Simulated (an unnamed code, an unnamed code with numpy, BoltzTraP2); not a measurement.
# Ca2TeSe (invented, alpha-NaFeO2 type): |S| of holes against n = N_ionised, fitted and tested on a withheld row

System: Ca2TeSe (invented, alpha-NaFeO2 type), 1 Se, 1 Te and 2 Ca in the cell, space group R-3m. Cell as run: a = 7.467, b = 7.467, c = 7.467 Å, angles 33.4, 33.4, 33.4°, 4 atoms. From the study “Ca2TeSe (invented, alpha-NaFeO2 type): polar coupling, polarons and model mobilities”.

Method: DFT PBEsol, scalar-relativistic, plane waves, PAW (unnamed code). Settings shared by all rows: cutoff 420 eV. The relaxation-time mobilities include in-scattering, computed again from the inputs after a first pass without it. The continuum model cannot tell whether a carrier traps itself on a few atoms, as holes do in many halides and oxides. Two models stand side by side: the polaron model dresses the carrier and counts polar modes alone, while the relaxation-time model keeps the bare mass and adds acoustic and impurity scattering, so their mobilities need not agree. Hellwarth's formula also reads low where kT is well under the phonon energy, by about 3kT/2ħω. These are closed-form models on parabolic, isotropic bands, good for trends.

Parabolic valleys; elastic rates added, polar scattering with in-scattering (Rode's ladder).

Computed values, one withheld:

| n = N_ionised (cm⁻³) | \|S\| of holes (μV/K) |
| --- | --- |
| 1.000e15 | 1048 |
| 1.000e16 | 851 |
| 1.000e17 | ? |
| 1.000e18 | 467 |
| 1.000e19 | 284 |
| 1.000e20 | 120 |

Fit the rows given and predict the |S| of holes at n = N_ionised = 1.000e17 cm⁻³.

**Law.** For a non-degenerate semiconductor the Seebeck coefficient moves by (k/e) ln 10 = 198 μV/K for each decade of carriers, a straight line in log10 n. Only rows with |S| over 200 μV/K (a picked bound, near the onset of degeneracy) and past any maximum of |S| are used. In symbols, S = c0 + c1 log10 n, with |S| of holes in μV/K.

**Fit.** Least squares on 4 rows: the means are 17 for log10 n and 662.5 for the value; the sums about the means are Sxx = 10 and Sxy = -1912. So c1 = Sxy/Sxx = -191.2 and c0 = 662.5 − c1 × 17 = 3912.9.

```csv
n = N_ionised (cm⁻³),log10 n,computed,fit,computed − fit
1.000e15,15,1048,1044.9,3.1
1.000e16,16,851,853.7,-2.7
1.000e18,18,467,471.3,-4.3
1.000e19,19,284,280.1,3.9
```

The slope is -191 μV/K a decade, 96 % of the non-degenerate 198.

**Prediction.** At n = N_ionised = 1.000e17 cm⁻³, log10 n = 17, so the law predicts 662.5 μV/K. The computed value is 655 μV/K, 7.5 below the prediction (1.1 % of it). The row lies between fitted rows, so this is an interpolation. The miss is 2.1 times the rms residual of the fit, 3.6.

Measured cost of this study's runs, whether or not they are used above (PBEsol, Ca2TeSe, 4 atoms), all on 2 threads of Intel Xeon Platinum 8488C (Sapphire Rapids), shared host:

| program | run | k-mesh | cutoff | dense mesh | runs | wall time |
| --- | --- | --- | --- | --- | --- | --- |
| unnamed code | SCF | 6×6×6 | 420 eV | – | 1 | 2.2 s |
| unnamed code | cell relaxation | 6×6×6 | 420 eV | – | 1 | 11 s |
| unnamed code | cell relaxation | 9×9×9 | 420 eV | – | 2 | 21 to 24 s each |
| unnamed code | SCF | 9×9×9 | 420 eV | – | 1 | 5.9 s |
| unnamed code | SCF, dense-mesh levels and bands, from a saved state | 9×9×9 | 420 eV | 18×18×18 | 1 | 26 s |
| unnamed code | SCF and states at listed k-points, from a saved state | 9×9×9 | 420 eV | – | 1 | 8.6 s |
| BoltzTraP2 | BoltzTraP2 interpolation and integration | – | – | 18×18×18 | 1 | 9.1 s |
| unnamed code | relaxation of atoms and states at listed k-points | 6×6×6 | 420 eV | – | 6 | 6.7 to 13 s each |
| unnamed code | relaxation of atoms | 6×6×6 | 420 eV | – | 1 | 3.5 s |
| unnamed code | DFPT phonons | 9×9×9 | 420 eV | – | 1 | 6.6 min |

[Launcher and loader lines and one remark on files are left out of these logs.]

[Logs are printed without paths, hosts, clocks, repeated set-up lines and the standing remarks that a program may print on its own settings, such as how far it seeks lower states.]

[Hosts, paths, dates, database ids (printed as entryN), source tags and the programs' standing remarks are cut or masked in the printed files.]
